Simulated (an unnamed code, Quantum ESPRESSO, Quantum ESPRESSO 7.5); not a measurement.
# Work function of Pb(111), 5 layers, one monolayer of O on fcc sites

Wanted: work functions and the surface dipole of Pb(111), 5 layers, one monolayer of O on fcc sites at several levels.

Calculated with Quantum ESPRESSO 7.5; plane-wave DFT, PBE, GBRV ultrasoft pseudopotentials (geometry and cross-check by the unnamed code with PAW datasets; geometry under PBE).

This is a report of a sequence of runs, with most program output left out.

### Step 1. The starting structure

The cell holds 6 atoms: 5 Pb and 1 O. Its edges and angles: a = 3.500 Å, b = 3.500 Å, c = 30.432 Å, α = 90.0°, β = 90.0°, γ = 60.0°. It derives from Pb. Vacuum lies along c.

### Step 2. Geometry from the unnamed code

The geometry comes first, from a plane-wave PAW code, so that the later runs on this slab share one structure.

input.yaml reads:

```yaml
crystal:
  lattice:
    - [3.5001785669, 0.0, 0.0]
    - [1.7500892834, 3.0312435567, 0.0]
    - [0.0, 0.0, 30.43153533]
  atoms:
    - { symbol: Pb, position: [0.6666666667, 0.6666666667, 0.2727433864] }
    - { symbol: Pb, position: [0.0, 0.0, 0.3666553038] }
    - { symbol: Pb, position: [0.3333333333, 0.3333333333, 0.4605672212] }
    - { symbol: Pb, position: [0.6666666667, 0.6666666667, 0.5544791386] }
    - { symbol: Pb, position: [0.0, 0.0, 0.6483910561] }
    - { symbol: O, position: [0.3333333333, 0.3333333333, 0.6716270438] }
kpoints:
  mp_grid: { grid: [12, 12, 1] }
hamiltonian:
  xc: pbe
scf:
  occupations: { method: fermi_dirac, width: 0.1 }
  convergence: { dr2_threshold: 1.0e-08 }
efield:
  axis: 3
  dipole_correction: true
  ramp_position: 0.97
  ramp_width: 0.04
relax:
  f_tol: 0.01
  constraints: [{ sites: [0, 1, 2] }]
output:
  write_potential: true
  write_density: true
  volumetric_format: npy
```

Started as:

```sh
$ dft run input.yaml --threads 4 --pin off --max-ram 8192MiB --backend cpu --events-out ev --progress --plain --runs-dir out
```

The job ended after 47 s (4 threads of Arm Neoverse V2, shared host; peak memory 0.77 GiB; 3 min of CPU time).

Relaxation path:

| step | energy less that of the first step (eV) | largest force component (eV/Å) |
| --- | --- | --- |
| 1 | 0.0000 | 2.2048 |
| 2 | -0.3491 | 0.4913 |
| 3 | -0.4433 | 0.2426 |
| 4 | -0.4985 | 0.1193 |
| 5 | -0.5309 | 0.0737 |
| 6 | -0.5470 | 0.0275 |
| 7 | -0.5512 | 0.0103 |
| 8 | -0.5514 | 0.0055 |

Forces are held to the 6 operations that the run works with; a distortion that breaks them can't arise in this run.

The atoms that moved most (Å):

| atom | dx | dy | dz | length |
| --- | --- | --- | --- | --- |
| O6 | 0.000 | 0.000 | 1.169 | 1.169 |
| Pb5 | 0.000 | 0.000 | 0.873 | 0.873 |

Final coordinates:

```xyz
6
Lattice="3.5002 0.0000 0.0000 1.7501 3.0312 0.0000 0.0000 0.0000 30.4315" Properties=species:S:1:pos:R:3
Pb    3.5002    2.0208    8.3000
Pb    0.0000    0.0000   11.1579
Pb    1.7501    1.0104   14.0158
Pb    3.5002    2.0208   16.8763
Pb    0.0000    0.0000   20.6044
O     1.7501    1.0104   21.6078
```

The relaxation lowers the energy by 92 meV an atom. Held were the atoms numbered 1, 2 and 3; the forces quoted are those on the free ones.

Numbers from this step:

* free energy: -60098.2887 eV
* energy at zero smearing: -60098.2495 eV
* smearing term TS: 0.07832 eV
* Fermi energy: 2.704 eV
* symmetry operations: 6
* work function of the upper face: 6.299 eV
* work function of the lower face: 3.774 eV
* dipole along the normal: -0.1481 e·Å

### Step 3. Self-consistent run

The two faces differ, so the slab has a dipole. tefield with eamp = 0 and dipfield cancel the false field of the periodic images; the ramp (emaxpos, eopreg) must lie in the vacuum. pw.x drops all symmetry for this, which costs k-points.

Level of this step: plane-wave DFT, PBE, GBRV ultrasoft pseudopotentials (Quantum ESPRESSO 7.5).

scf.in reads:

```
&control
  prefix = 'scf'
  outdir = './out'
  pseudo_dir = './pseudo'
  calculation = 'scf'
  tprnfor = .true.
  tefield = .true.
  dipfield = .true.
/
&system
  ibrav = 0
  nat = 6
  ntyp = 2
  ecutwfc = 40
  ecutrho = 200
  occupations = 'smearing'
  smearing = 'mv'
  degauss = 0.02
  edir = 3
  emaxpos = 0.97
  eopreg = 0.04
  eamp = 0.0
/
&electrons
  conv_thr = 1e-07
  mixing_beta = 0.4
  electron_maxstep = 120
  mixing_mode = 'local-TF'
/
ATOMIC_SPECIES
  Pb  207.2000  pb_pbe_v1.uspp.F.UPF
  O   15.9990  o_pbe_v1.2.uspp.F.UPF
CELL_PARAMETERS angstrom
  3.50017856689006 0.00000000002887 0.00000000000000
  1.75008928342003 3.03124355672304 0.00000000000000
  0.00000000000000 0.00000000000000 30.43153533000000
ATOMIC_POSITIONS crystal
  Pb  0.666666666667 0.666666666667 0.272743386400
  Pb  0.000000000000 0.000000000000 0.366655303800
  Pb  0.333333333333 0.333333333333 0.460567221200
  Pb  0.666666666667 0.666666666667 0.554565962855
  Pb  -0.000000000000 0.000000000000 0.677072939179
  O   0.333333333333 0.333333333333 0.710047947973
K_POINTS automatic
  12 12 1 0 0 0
```

Started as:

```sh
$ OMP_NUM_THREADS=1 mpirun -n 4 pw.x -nk 4 -in scf.in > scf.out
```

Numbers from this step:

```
free energy             : -11606.0724 eV
Fermi energy            : 2.841 eV
dipole along the normal : -0.1499 e·Å
```

The run needed 19 iterations to bring the estimated error under 1e-07 Ry; the largest force on any atom, held or free, is 0.23 eV/Å.

### Step 4. Electrostatic potential

plot_num = 11 writes the bare and Hartree potential. It leaves out exchange and correlation, which fade slowly, so it flattens close to the surface.

pot.in reads:

```
&inputpp
  prefix = 'scf'
  outdir = './out'
  filplot = 'pot.dat'
  plot_num = 11
/
```

Started as:

```sh
$ OMP_NUM_THREADS=1 mpirun -n 4 pp.x -in pot.in > pot.out
```

This step gave:

| Quantity | Value |
| --- | --- |
| work function of the upper face | 6.337 eV |
| slope of the potential above | 5.92e-6 eV/Å |
| upper vacuum line continued to the top atoms, over the Fermi level | 6.337 eV |
| work function of the lower face | 3.780 eV |
| slope of the potential below | -2.80e-4 eV/Å |
| lower vacuum line continued to the bottom atoms, over the Fermi level | 3.778 eV |

The potential energy, planar mean oscillates, so the rows of the table below give means over windows of 3.1 Å about each position, cut where the curve ends. Its maxima inside the range that stand out by 2 % of the span (Å: eV): 9.7: 1.22, 12.6: 1.12, 15.4: 1.22, 18.7: 2.91, 26.7: 6.34. Its minima: 8.3: -16.1, 11.2: -16.2, 14.0: -16.2, 16.9: -16.1, 20.6: -15.9.

Electrostatic potential energy of an electron, with the sawtooth; zero at the Fermi level. The potential energy, planar mean by z; means over each step:

| z (Å) | potential energy, planar mean (eV) |
| --- | --- |
| 1.55 | 3.81 |
| 4.65 | 3.74 |
| 7.75 | -5.33 |
| 10.85 | -6.06 |
| 13.95 | -5.99 |
| 17.05 | -5.71 |
| 20.15 | -6.38 |
| 23.25 | 4.93 |
| 26.35 | 6.34 |
| 29.45 | 6.06 |

Electrostatic potential energy in the ca plane at fractional y = 0.333, with atoms of Pb and O within 0.2 Å of it. With pseudopotentials it is smooth inside the atoms' cores, unlike the true potential.

Values in eV, 5 rows by 16 columns, each cell a mean:
```
  1   0   2  -7  -9   2   1 -11  -5   4   6   6   6   6   6   6
 -4  -8   1  -4  -5   2   2  -5  -2   5   6   6   6   6   6   6
-29 -45  -5   1   1   3   3   1 -20  -3   6   6   6   6   6   6
-35 -52  -7   2   2   3   3   2 -31 -10   6   6   6   6   6   6
-11 -20  -1  -1  -2   2   2  -2  -2   4   6   6   6   6   6   6
```
Columns run along c (16.0 Å, from fractional 0.43 to 0.96 of the cell; values clipped at the 3rd and 97th percentile), rows up along a (3.5 Å). Atoms in or near the plane, at fractional coordinates: Pb at (0.46, 0.33), O at (0.71, 0.33).

The vacuum is flat to 0.3 meV/Å, so its level is well defined. Inside the slab the curve depends on the local part of the pseudopotentials; only the vacuum level has a meaning of its own.

### Step 5. Planar and running averages

average.x takes the planar mean and smooths it over a window of one repeat.

avg.in reads:

```
1
pot.dat
1.0
426
3
5.4006177394
```

Started as:

```sh
$ OMP_NUM_THREADS=1 average.x < avg.in > avg.out
```

This step gave:

```
average.x's running mean inside the slab, on the run's own zero                  : -3.762 eV
mean potential by an exact Fourier window inside the slab, on the run's own zero : -3.761 eV
```

The potential energy (planar mean) oscillates, so the rows of the table below give means over windows of 3.07 Å about each position, cut where the curve ends. Its maxima inside the range that stand out by 2 % of the span (Å: eV): 9.7: 1.23, 12.6: 1.13, 15.4: 1.22, 18.7: 2.91, 29.4: 6.34. Its minima: 8.3: -16.1, 11.1: -16.2, 14.0: -16.2, 16.9: -16.1, 20.6: -15.9.

Electrostatic potential energy of an electron, with the sawtooth; zero at the Fermi level; window 2.8579 Å. Table of potential energy by z; means over each step:

| z (Å) | planar mean (eV) | running mean (eV) |
| --- | --- | --- |
| 1.53 | 3.81 | 3.98 |
| 4.60 | 3.74 | 3.62 |
| 7.67 | -5.28 | -4.01 |
| 10.74 | -6.17 | -6.57 |
| 13.81 | -6.09 | -6.59 |
| 16.88 | -5.87 | -5.68 |
| 19.95 | -5.80 | -4.96 |
| 23.02 | 4.01 | 2.73 |
| 26.09 | 6.34 | 6.34 |
| 29.16 | 6.06 | 5.86 |

Where the running mean is not flat inside, average.x's window, rounded to the grid, doesn't match the spacings there.

### Step 6. Density by pp.x

plot_num = 0 writes the valence density.

rho.in reads:

```
&inputpp
  prefix = 'scf'
  outdir = './out'
  filplot = 'rho.dat'
  plot_num = 0
/
```

Started as:

```sh
$ OMP_NUM_THREADS=1 mpirun -n 4 pp.x -in rho.in > rho.out
```

Read from the output:

* electrons by integration: 76.00 e

The valence density, planar mean oscillates, so the rows of the table below give means over windows of 1 Å about each position, cut where the curve ends. Its maxima inside the range that stand out by 2 % of the span (Å: e/Å³): 8.1: 0.937, 11.3: 0.934, 13.9: 0.936, 17.0: 0.938, 20.9: 1.000. Its minima: 9.7: 0.107, 12.6: 0.105, 15.4: 0.106, 18.7: 0.0352.

Mean over planes. Table of valence density, planar mean by z; means over each step:

| z (Å) | valence density, planar mean (e/Å³) |
| --- | --- |
| 4 | 6.4e-5 |
| 5 | 6.7e-4 |
| 6 | 0.00732 |
| 7 | 0.0918 |
| 8 | 0.747 |
| 9 | 0.447 |
| 10 | 0.173 |
| 11 | 0.827 |
| 12 | 0.337 |
| 13 | 0.228 |
| 14 | 0.861 |
| 15 | 0.246 |
| 16 | 0.312 |
| 17 | 0.839 |
| 18 | 0.153 |
| 19 | 0.0533 |
| 20 | 0.518 |
| 21 | 0.893 |
| 22 | 0.411 |
| 23 | 0.0185 |
| 24 | 6.2e-4 |
| 25 | 2.6e-5 |

Valence density in the ca plane at fractional y = 0.333, with atoms of Pb and O within 0.2 Å of it. It is the smooth field of the valence electrons, not physical close to the nuclei.

Ten steps, logarithmic in the rise over the least value, from '0' (0.0 e/Å³) to '9' (6.4 e/Å³), each cell a mean:
```
12222212234443111123454321000000000000000000
12222212234543211123454321000000000000000000
22333222234432111123444321100000000000000000
34665422223322100112234554200000000000000000
47998632122221100011235886410000000000000000
58969742111111100001247998520000000000000000
47989632112211100001246897420000000000000000
35787532222221100011234665310000000000000000
23444322233332110112333332100000000000000000
```
Columns run along c (16.0 Å, from fractional 0.43 to 0.96 of the cell), rows up along a (3.5 Å). Atoms in or near the plane, at fractional coordinates: Pb at (0.46, 0.33), O at (0.71, 0.33).

The density integrates to 76.000 electrons, as the 76 of the input ask.

### Step 7. Projections on atomic orbitals

projwfc.x splits the states by atom and orbital; the spilling says how much the atomic basis misses.

pdos.in reads:

```
&projwfc
  prefix = 'scf'
  outdir = './out'
  filpdos = 'pdos'
  Emin = -5.159
  Emax = 6.841
  DeltaE = 0.1
  ngauss = 0
  degauss = 0.01
/
```

Started as:

```sh
$ OMP_NUM_THREADS=1 mpirun -n 4 projwfc.x -in pdos.in > pdos.out
```

Read from the output:

- spilling of the projection: 0.0021

Projected DOS an atom over height of the atomic layer and energy from the Fermi level. Columns are the atomic layers from the bottom up.

Ten even steps from '_' (0.00 states/eV) to '@' (2.71 states/eV), each cell a mean:
```
::::::::____
--::::--..__
......::____
::....::____
::....::____
::......__..
::::..::--##
::::::::__..
::------__..
..::::..__==
__......::@@
__....__::++
________..--
__________..
____________
____________
____________
____________
____________
::::::::____
::::::::____
::::::::@@--
```
Columns: height of the atomic layer (Å) from 8.3 to 21.6 (not evenly spaced); rows upwards: energy from the Fermi level (eV) from -8.00 to 1.50.

The atomic orbitals miss 0.2 % of the occupied states; for empty states the projections can miss much more.

### Step 8. SCF with pw.x: open boundaries by the effective screening medium

Open boundaries by another road: assume_isolated = 'esm' with bc1, the slab centred on z = 0.

esm.in reads:

```
&control
  prefix = 'esm'
  outdir = './out'
  pseudo_dir = './pseudo'
  calculation = 'scf'
  tprnfor = .true.
/
&system
  ibrav = 0
  nat = 6
  ntyp = 2
  ecutwfc = 40
  ecutrho = 200
  occupations = 'smearing'
  smearing = 'mv'
  degauss = 0.02
  assume_isolated = 'esm'
  esm_bc = 'bc1'
/
&electrons
  conv_thr = 1e-07
  mixing_beta = 0.4
  electron_maxstep = 120
  mixing_mode = 'local-TF'
/
ATOMIC_SPECIES
  Pb  207.2000  pb_pbe_v1.uspp.F.UPF
  O   15.9990  o_pbe_v1.2.uspp.F.UPF
CELL_PARAMETERS angstrom
  3.50017856689006 0.00000000002887 0.00000000000000
  1.75008928342003 3.03124355672304 0.00000000000000
  0.00000000000000 0.00000000000000 30.43153533000000
ATOMIC_POSITIONS crystal
  Pb  0.666666666667 0.666666666667 -0.218652280787
  Pb  0.000000000000 0.000000000000 -0.124740363387
  Pb  0.333333333333 0.333333333333 -0.030828445987
  Pb  0.666666666667 0.666666666667 0.063170295669
  Pb  -0.000000000000 0.000000000000 0.185677271993
  O   0.333333333333 0.333333333333 0.218652280787
K_POINTS automatic
  12 12 1 0 0 0
```

Started as:

```sh
$ OMP_NUM_THREADS=1 mpirun -n 4 pw.x -nk 4 -in esm.in > esm.out
```

Read from the output:

| Property | Result |
| --- | --- |
| free energy | -11606.0723 eV |
| Fermi energy | -5.066 eV |
| vacuum line at the lower end of the cell, over the Fermi level | 3.788 eV |
| vacuum line at the upper end of the cell, over the Fermi level | 6.344 eV |

The potential energy, planar mean oscillates, so the rows of the table below give means over windows of 2.82 Å about each position, cut where the curve ends. Its maxima inside the range that stand out by 2 % of the span (Å: eV): -5.2: 1.23, -2.4: 1.15, 0.5: 1.22, 3.8: 2.91. Its minima: -6.7: -16.1, -3.8: -16.2, -0.9: -16.2, 1.9: -16.1, 5.6: -15.9.

Electrostatic potential energy of an electron; zero at the Fermi level. Potential energy, planar mean against z; means over each step:

z (Å), potential energy, planar mean (eV) and a bar from the least value:
```
   -13.81        3.8 #########################
   -10.99        3.8 #########################
    -8.17       -0.8 ###############
    -5.35       -6.4 ###
    -2.53       -6.5 ###
     0.29       -6.4 ###
     3.11       -3.4 #########
     5.93       -7.7 
     8.75        6.1 ##############################
    11.57        6.3 ##############################
    14.39        6.3 ##############################
```

The vacuum levels are read from the outermost 0.7 Å of the cell on either side.

The run needed 23 iterations to bring the estimated error under 1e-07 Ry; the largest force on any atom, held or free, is 0.23 eV/Å.

The upper level is 6.344 eV against 6.337 eV from the periodic run.

### Step 9. SCF with pw.x: LDA, GBRV ultrasoft

Next, another level on the same atoms.

Level of this step: plane-wave DFT, LDA, GBRV ultrasoft pseudopotentials (Quantum ESPRESSO 7.5).

gbrv-lda.in is the input of step 8 with these lines changed:

```diff
@@ -1,3 +1,3 @@
 &control
-  prefix = 'esm'
+  prefix = 'gbrv-lda'
   outdir = './out'
@@ -26,4 +26,4 @@
 ATOMIC_SPECIES
-  Pb  207.2000  pb_pbe_v1.uspp.F.UPF
-  O   15.9990  o_pbe_v1.2.uspp.F.UPF
+  Pb  207.2000  pb_lda_v1.uspp.F.UPF
+  O   15.9990  o_lda_v1.2.uspp.F.UPF
 CELL_PARAMETERS angstrom
```

Started as:

```sh
$ OMP_NUM_THREADS=1 mpirun -n 4 pw.x -nk 4 -in gbrv-lda.in > gbrv-lda.out
```

Read from the output:

| Property | Result |
| --- | --- |
| free energy | -11596.8485 eV |
| Fermi energy | -5.411 eV |
| vacuum line at the lower end of the cell, over the Fermi level | 4.087 eV |
| vacuum line at the upper end of the cell, over the Fermi level | 6.735 eV |

The potential energy, planar mean oscillates, so the rows of the table below give means over windows of 2.82 Å about each position, cut where the curve ends. Its maxima inside the range that stand out by 2 % of the span (Å: eV): -5.2: 1.59, -2.4: 1.52, 0.5: 1.59, 3.8: 3.30. Its minima: -6.7: -15.8, -3.8: -15.9, -0.9: -15.9, 1.9: -15.8, 5.6: -15.6.

Electrostatic potential energy of an electron; zero at the Fermi level. Potential energy, planar mean against z; means over each step:

z (Å), potential energy, planar mean (eV) and a bar from the least value:
```
   -13.81        4.1 ########################
   -10.99        4.1 ########################
    -8.17       -0.5 ###############
    -5.35       -6.1 ###
    -2.53       -6.1 ###
     0.29       -6.1 ###
     3.11       -3.1 #########
     5.93       -7.4 
     8.75        6.5 ##############################
    11.57        6.7 ##############################
    14.39        6.7 ##############################
```

The upper face goes from 6.344 eV (PBE, GBRV) to 6.735 eV, a change of +0.390 eV.

### Step 10. Self-consistent run: RPBE, GBRV ultrasoft

Level of this step: plane-wave DFT, RPBE, GBRV ultrasoft pseudopotentials made under PBE (Quantum ESPRESSO 7.5). input_dft overrides the functional of the files.

gbrv-rpbe.in is the input of step 9 with these lines changed:

```diff
@@ -1,3 +1,3 @@
 &control
-  prefix = 'gbrv-lda'
+  prefix = 'gbrv-rpbe'
   outdir = './out'
@@ -13,2 +13,3 @@
   ecutrho = 200
+  input_dft = 'rpbe'
   occupations = 'smearing'
@@ -26,4 +27,4 @@
 ATOMIC_SPECIES
-  Pb  207.2000  pb_lda_v1.uspp.F.UPF
-  O   15.9990  o_lda_v1.2.uspp.F.UPF
+  Pb  207.2000  pb_pbe_v1.uspp.F.UPF
+  O   15.9990  o_pbe_v1.2.uspp.F.UPF
 CELL_PARAMETERS angstrom
```

Started as:

```sh
$ OMP_NUM_THREADS=1 mpirun -n 4 pw.x -nk 4 -in gbrv-rpbe.in > gbrv-rpbe.out
```

Read from the output:

```
free energy                                                    : -11611.8412 eV
Fermi energy                                                   : -4.921 eV
vacuum line at the lower end of the cell, over the Fermi level : 3.639 eV
vacuum line at the upper end of the cell, over the Fermi level : 6.204 eV
```

The potential energy, planar mean oscillates, so the rows of the table below give means over windows of 2.82 Å about each position, cut where the curve ends. Its maxima inside the range that stand out by 2 % of the span (Å: eV): -5.2: 1.10, -2.4: 1.01, 0.5: 1.08, 3.8: 2.72. Its minima: -6.7: -16.2, -3.8: -16.3, -0.9: -16.3, 1.9: -16.2, 5.6: -16.1.

Electrostatic potential energy of an electron; zero at the Fermi level. Potential energy, planar mean against z; means over each step:

| z (Å) | potential energy, planar mean (eV) |
| --- | --- |
| -13.81 | 3.64 |
| -10.99 | 3.63 |
| -8.17 | -0.926 |
| -5.35 | -6.54 |
| -2.53 | -6.62 |
| 0.29 | -6.56 |
| 3.11 | -3.59 |
| 5.93 | -7.88 |
| 8.75 | 5.99 |
| 11.57 | 6.20 |
| 14.39 | 6.20 |

The upper face goes from 6.344 eV (PBE, GBRV) to 6.204 eV, a change of -0.141 eV.

[end of part 1 of 2]

[Logs are printed without paths, hosts, clocks, repeated set-up lines and the standing remarks that a program may print on its own settings, such as how far it seeks lower states.]

[Hosts, paths, dates, database ids (printed as entryN), source tags and the programs' standing remarks are cut or masked in the printed files.]

[Maps of the electrostatic potential energy from the unnamed code leave out the sawtooth potential of an applied field or a dipole correction, so their vacuum need not be flat; planar profiles and work functions include it.]
